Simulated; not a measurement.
# Pd-Pt-Pd stack of (111) layers: electron–phonon coupling and resistivity, part 2 of 4

Question: is the lattice of Pd-Pt-Pd stack of (111) layers stable, and if so, what are its coupling constant and resistivity?

DFT PBE, scalar-relativistic, plane waves, PAW.

So far: The starting structure; Relaxing cell and atoms.

### Step 3. Relaxing tightly for phonons

Phonons are second derivatives about the minimum, so the remaining forces must be small: the thresholds are tightened.

Contents of input.yaml:

```yaml
crystal:
  lattice:
    - [2.7244520992, 0.0, 0.0]
    - [-1.3622260496, 2.3594447293, 0.0]
    - [0.0, 0.0, 32.8528545601]
  atoms:
    - { symbol: Pd, position: [0.0, 0.0, 0.1646483486] }
    - { symbol: Pt, position: [0.3333333333, 0.6666666667, 0.2363026015] }
    - { symbol: Pd, position: [0.6666666667, 0.3333333333, 0.3079568544] }
  periodic: [true, true, false]
kpoints:
  mp_grid: { grid: [12, 12, 1] }
hamiltonian:
  xc: pbe
scf:
  occupations: { method: methfessel_paxton, width: 0.2 }
output:
  forces: true
  stress: true
  eigenvalues: true
  write_density: true
  write_potential: true
  elf: true
  volumetric_format: npy
relax:
  adjacent_minimum: "off"
  f_tol: 0.001
  max_steps: 60
  cell: { stress_2d_tol: 0.002 }
```

Run with:

```
$ dft run input.yaml --threads 4 --pin off --max-ram 16384MiB --backend cpu --events-out ev --progress --plain --runs-dir out
```

Numbers of over 12 decimals in the logs are rounded to 6 here.

Log:

```text
[the first part of the log is left out]
  E_vxc        = -723.620217  (∫ρ·V_xc dr)
  E_paw        = -16955.385990  (= ΣΔE_a)
  E_vpaw       = -948.861706  (= ΣTr[D̂ρ^β])
  E_aug_tail   = 0.000634  (compensation charges beyond the density's cutoff)
  E_ewald      = 114818.591129
  E_smearing   = 0.007463  (= −TS)
  E_closure    = 0.000000  (closes the sum)
  Σ components = -26467.642327   (vs F -26467.642327, Δ=0.00e0)
[...]
--- 2D stress c σ (N/m, compression-positive) ---
        0.000116       0.000000       0.000000
        0.000000       0.000116       0.000000
        0.000000       0.000000       0.000000
  P = ½ c Tr σ = 0.0001 N/m
--- Band table (eV; the first three rows and the last of 19) ---
[...]
--- Relaxed structure (5 steps of the walk, 5 accepted, 1 SCFs on fresh bases) ---
[...]
cell:  # Å, volume = 211.0823 Å³
    - [2.723793, 0.0, 0]
    - [-1.361896, 2.358874, 0]
    - [0, 0, 32.8528545601]
  atoms:
    - { symbol: Pd, position: [0, 0, 0.164646] }
    - { symbol: Pt, position: [0.333333, 0.666667, 0.236303] }
    - { symbol: Pd, position: [0.666667, 0.333333, 0.307959] }
```

Run time: 15 s. Hardware: 4 threads of Arm Neoverse V2, shared host; peak memory 0.59 GiB.

Little changed from the start: no atom moved by 0.005 Å and no cell edge by 0.1 %.

Electrostatic potential energy in the ca plane at fractional y = 0.000, with atoms of Pd within 0.2 Å of it. With pseudopotentials it is smooth inside the atoms' cores, unlike the true potential.

Ten even steps from '0' (-46 eV) to '9' (0 eV), each cell a mean:
```
99999999999971000489888999998999999999999999
99999999999984102788877899887899999999999999
99999999999998657898645788855789999999999999
99999999999999888997412688743589999999999999
99999999999998878998523788744689999999999999
99999999999986324898766899877899999999999999
99999999999972000589888999988999999999999999
99999999999960000489989999999999999999999999
```
Columns run along c (16.0 Å, from fractional 0.00 to 0.49 of the cell; values clipped at the 3rd and 97th percentile), rows up along a (2.7 Å). Atoms in or near the plane, at fractional coordinates: Pd at (0.16, 0.00).

Valence density in the ca plane at fractional y = 0.000, with atoms of Pd within 0.2 Å of it. It is the smooth field of the valence electrons, not physical close to the nuclei.

Ten steps, logarithmic in the rise over the least value, from '0' (0 e/Å³) to '9' (13 e/Å³), each cell a mean:
```
00000000000137998522222211122210000000000000
00000000000125786322333221233211000000000000
00000000000013443223454322344321000000000000
00000000000012222223565422355421000000000000
00000000000012332223455322355421000000000000
00000000000024665322344322233321000000000000
00000000000136898422232211222210000000000000
00000000000148999522222111122110000000000000
```
Columns run along c (16.0 Å, from fractional 0.00 to 0.49 of the cell), rows up along a (2.7 Å). Atoms in or near the plane, at fractional coordinates: Pd at (0.16, 0.00).

ELF in the ca plane at fractional y = 0.000, with atoms of Pd within 0.2 Å of it. It is the smooth field of the valence electrons, not physical close to the nuclei.

Values, 5 rows by 16 columns, each cell a mean:
```
0.00 0.00 0.01 0.06 0.28 0.48 0.31 0.25 0.22 0.16 0.21 0.15 0.04 0.00 0.00 0.00
0.00 0.00 0.01 0.06 0.19 0.33 0.22 0.32 0.29 0.22 0.31 0.15 0.04 0.00 0.00 0.00
0.00 0.00 0.01 0.05 0.17 0.21 0.20 0.38 0.33 0.25 0.39 0.16 0.04 0.00 0.00 0.00
0.00 0.00 0.01 0.06 0.22 0.44 0.25 0.28 0.26 0.19 0.25 0.15 0.04 0.00 0.00 0.00
0.00 0.00 0.01 0.06 0.31 0.42 0.33 0.25 0.21 0.15 0.22 0.16 0.04 0.00 0.00 0.00
```
Columns run along c (16.0 Å, from fractional 0.00 to 0.49 of the cell), rows up along a (2.7 Å). Atoms in or near the plane, at fractional coordinates: Pd at (0.16, 0.00).

### Step 4. Phonons by linear response: q 2×2×1, k 6×6×1

Couplings are defined for a stable lattice alone, so phonons come first.

Contents of input.yaml:

```yaml
crystal:
  lattice:
    - [2.7237927052, 0.0, 0.0]
    - [-1.3618963526, 2.3588736774, 0.0]
    - [0.0, 0.0, 32.8528545601]
  atoms:
    - { symbol: Pd, position: [0.0, 0.0, 0.1646460178] }
    - { symbol: Pt, position: [0.3333333333, 0.6666666667, 0.2363026015] }
    - { symbol: Pd, position: [0.6666666667, 0.3333333333, 0.3079591852] }
  periodic: [true, true, false]
kpoints:
  mp_grid: { grid: [6, 6, 1] }
hamiltonian:
  xc: pbe
scf:
  occupations: { method: methfessel_paxton, width: 0.2 }
output:
  eigenvalues: true
phonons:
  method: dfpt
  qmesh: [2, 2, 1]
  temperatures: { t_max: 1000, t_step: 50 }
  qpath:
    path:
      - [0.0, 0.0, 0.0]
      - [0.5, 0.0, 0.0]
      - [0.33333333, 0.33333333, 0.0]
      - [0.0, 0.0, 0.0]
    npoints: 10
```

Log:

```text
Warning: crystal.symmetry: narrowed to the stabiliser of the run's FFT grids — unitary ops 12 → 6. A phonons.method: dfpt run fills in the rows of the dynamical matrix that it does not solve by its symmetry operations, which is exact only for operations that map its FFT grids onto themselves: filled in by any other, the frequencies could depend on the order in which like atoms are typed, or, by more than the grids' own error, on where the crystal sits among the grids' points. Excluded: 6 operations. The run can therefore solve more perturbations, solve them on more k-points, or both, and cost more. [rest of the remark cut]
[...]
Crystal: 3 atoms, lattice volume = 211.082 Å³
Basis set: ecut = 420 eV, 4171 PW (Γ), exchange–correlation on 40×40×450 points (8 copies of the dense FFT grid, shifted against one another)
Bands: 33, of which v1, the nominal top of the filled ones, is band 27 counted from 1 (26 counted from 0)
Symmetry: 12 space group operations
k-points: 7 of 36 (irreducible under 6 space group operations, time reversal used)
[...]
SCF iter   1: F=—  HF=-26467.706648 eV  |F-HF|=—  |Δ(HF+E_count)|=         —  Δρ=6.86e-3  dr2=7.95e-2  ethr=1.77e-3  ⟨swp⟩=14.6  Hψ=1737  notcnv=0
[...]
SCF iter  13: F=-26467.693998 eV  HF=-26467.693998 eV  |F-HF|=2.26e-10  |Δ(HF+E_count)|=  2.91e-11  S|Δr|=    0.00e0  Δρ=7.53e-8  dr2=8.40e-12  ethr=1.00e-12  ⟨swp⟩=19.9  Hψ=1797  notcnv=0
SCF 1 converged in 13 iterations: F = -26467.693998 eV  dr2 = 8.40e-12
[...]
phonons: the bands overlap, so this run is a metal and interpolates without the dipole-dipole term. If the crystal is really an insulator or semiconductor, its LO-TO splitting is missing
NSCF: frozen V_eff on 7 k-points
WARN: eigensolver did not converge (k=2): 1 band(s) unlocked after 2 eigensolves, warm-restarted (20 sweeps on the last) at ethr=2.61e-12 eV (storage-precision floor; scheduled 1.00e-12 eV) (lowest unlocked band 32, counted from 0; max residual 1.70e-5 eV among the unlocked bands, 1.70e-5 eV over every band; other slots of this pass that fall short are told together in one closing line; warning suppressed until the next SCF loop or pass starts)
WARN: eigensolver did not converge in 2 slots of this pass, the one above among them; of largest residual over every band (k=5): 1 band(s) unlocked (lowest unlocked band 32, counted from 0; max residual 3.79e-5 eV among the unlocked bands, 3.79e-5 eV over every band); of lowest unlocked band (k=2): band 32
[...]
DFPT response loops at q = (0, 0, 0) (fractional): preconditioner auto → none (partly filled bands, converged f_vac=0.741); β = 0.50; Broyden in place of MSR1
[...]
SCF converged after 13 iterations
Stability not checked: this state was not tested for a lower state beside it, because cold or Methfessel-Paxton smearing, or corrected tetrahedra, fill the levels in a way that the test cannot read (fill_not_monotonic; see scf.lower_state_search)
Free energy (F): -26467.693998 eV
[...]
Internal energy: -26467.699455 eV  (E = F + TS)
E sigma→0 (E₀):  -26467.695362 eV
Entropy (-TS):   0.005456 eV (1.819 meV/atom)
Fermi energy:    -5.211731 eV
Step filling:    the computed levels leave a gap of 0.0019 eV = 0.0 smearing widths at the electron count; against every level under it full and every level over it empty, smearing changes F+E_penalty+E_count by -8.091 meV and its σ→0 estimate by -9.455 meV
[...]
--- Band table (eV; the first three rows and the last of 7) ---
  k-point 0: bands = [... 23 lower, -6.1924, -6.1924, -5.8187, -5.8187, -5.5083, -5.2462, -5.2462, -4.1923, ... 2 higher]
  k-point 1: bands = [... 23 lower, -6.9004, -6.7025, -6.4254, -5.8711, -5.7403, -5.2325, -4.1436, -2.0288, ... 2 higher]
  k-point 2: bands = [... 23 lower, -6.0917, -5.7576, -5.6584, -5.4126, -5.2306, -4.7064, -2.3000, 0.8636, ... 2 higher]
  k-point 6: bands = [... 23 lower, -6.7089, -5.6492, -5.6492, -5.3146, 0.3659, 1.7234, 1.7234, 2.2212, ... 2 higher]
--- Phonons (Γ-DFPT): 6 representative perturbations + reference (Σ response iterations 35) ---
  ASR residual: 2.041e-4 → 0.000e0 eV/Å²; symmetrization residual: 6.783e-5 eV/Å²
  The last average, over the group as it would stand without the narrowing to the FFT grids, took up to 1.953e-5 eV/Å² of the zone centre's force constants
  ASR residual per site (eV/Å²): 6.16e-5 2.04e-4 1.00e-4
  Γ frequencies (cm⁻¹): 0.00 0.00 0.00 26.14 26.14 60.96 60.96 115.50 162.67
--- Phonons (arbitrary-q DFPT): 2 irreducible q on the 2×2×1 mesh ---
  q = [0.0000, 0.0000, 0.0000] (star 1, of the zone-centre solve; hermiticity 1.37e-5, symmetrization 7.67e-12, taken by the last average 1.97e-6): -0.00 0.00 0.00 26.14 26.14 60.96 60.96 115.50 162.67
  q = [0.0000, -0.5000, 0.0000] (star 3, 9 solved perturbations on 13 of 36 k-point pairs; hermiticity 1.23e-5, symmetrization 1.78e-6, taken by the last average 8.27e-7): 92.61 111.84 120.65 123.41 143.04 148.51 188.35 213.53 217.39
  sum rule: each row above includes the acoustic sum rule's correction from the zone centre's row sums; it moved no ω² by more than (0.53 cm⁻¹)²
  mesh force constants: q→R imaginary residual 1.20e-17; ASR residual 2.041e-4 → 0.000e0 eV/Å²; symmetrization residual 7.105e-15 eV/Å²
  interpolated dispersion: 31 rows × 9 modes
  density of states and harmonic sums: on the 26×26×1 q-mesh, interpolated from the force constants of a 2×2×1 supercell (no non-analytic term)
  largest difference from the sums on the solved wave vectors: F 1.03e-1 eV, S 1.66e-4 and C_V 6.27e-5 eV/K
  zero-point energy: 0.074427 eV/cell   skipped modes (ω ≤ 0): 5, of them read as no rigid motion or as one in doubt: 2 (1.775e-2 modes/cell left out, lowest -9.91 cm⁻¹)   left out of the sums: 2.47e-3 of the cell's modes: C_V's classical limit lies that fraction below 3 k_B per atom; for a crystal, a wire or a layer, F and S can be off by more, and a phonons.interpolated_qmesh denser along its periods is the remedy for the sampling
```

Elapsed: 52 s, on 4 threads; peak memory 0.87 GiB; 3.1 min of CPU time.

This step gave:

```
zero point energy                                                              : 0.07443 eV/cell
share of imaginary modes in the plain interpolation between solved wavevectors : 0.0015
highest frequency, solved or plainly interpolated                              : 217.4 cm⁻¹
```

Solved on the 2×2×1 mesh alone; all other wavevectors are interpolated. The phonon branches at the labelled points (cm⁻¹):

```csv
point,branch 1,branch 2,branch 3,branch 4,branch 5,branch 6,branch 7,branch 8,branch 9
Γ,0,0,0,26,26,61,61,116,163
halfway,56,89,97,104,111,137,150,155,162
M,93,112,121,123,143,148,188,214,217
halfway,96,106,117,144,163,166,184,209,212
K,105,105,110,169,169,194,195,195,196
halfway,63,99,104,123,123,146,154,166,171
Γ,0,0,0,26,26,61,61,116,163
```

The phonon branches as a text plot (rows in cm⁻¹):

```
    213 |                 ***********
    203 |               **          *****  ****
    194 |             **                ***    ***
    184 |               ****************   ****   **
    175 |           ****            *****  *******  **
    165 |*****    ****             **   **************       ****
    156 |     ******           ****  ***     *****  *********
    146 |         **    ********   **          **********
    137 |       ************    ***               **  ***
    128 |     ****  ************                    **   **
    118 |*****      **  **************     ***********   ********
    109 |     **  **  *************************     *******
     99 |     ********            *******  **  *******
     90 |       ****      ********           *****    *******
     80 |   ****      ****                                 **
     71 | ********  **                            **     *******
     61 |***  **                                    **       ****
     52 |   **    **                                  ***  *****
     42 | ****  **                                         *****
     33 | **  **                                         **  ***
     24 |***                                               ******
     14 |   **
      5 |*                                                      *
     -5 | **                                                 ***
         Γ                   M           K                      Γ
```

Among the solved wavevectors the lowest mode, translations apart, is 26.1 cm⁻¹, so these are real on this k mesh.

(Part 2 of 4 ends here.)

[Logs are printed without paths, hosts, clocks, repeated set-up lines and the standing remarks that a program may print on its own settings, such as how far it seeks lower states.]

[Hosts, paths, dates, database ids (printed as entryN), source tags and the programs' standing remarks are cut or masked in the printed files.]
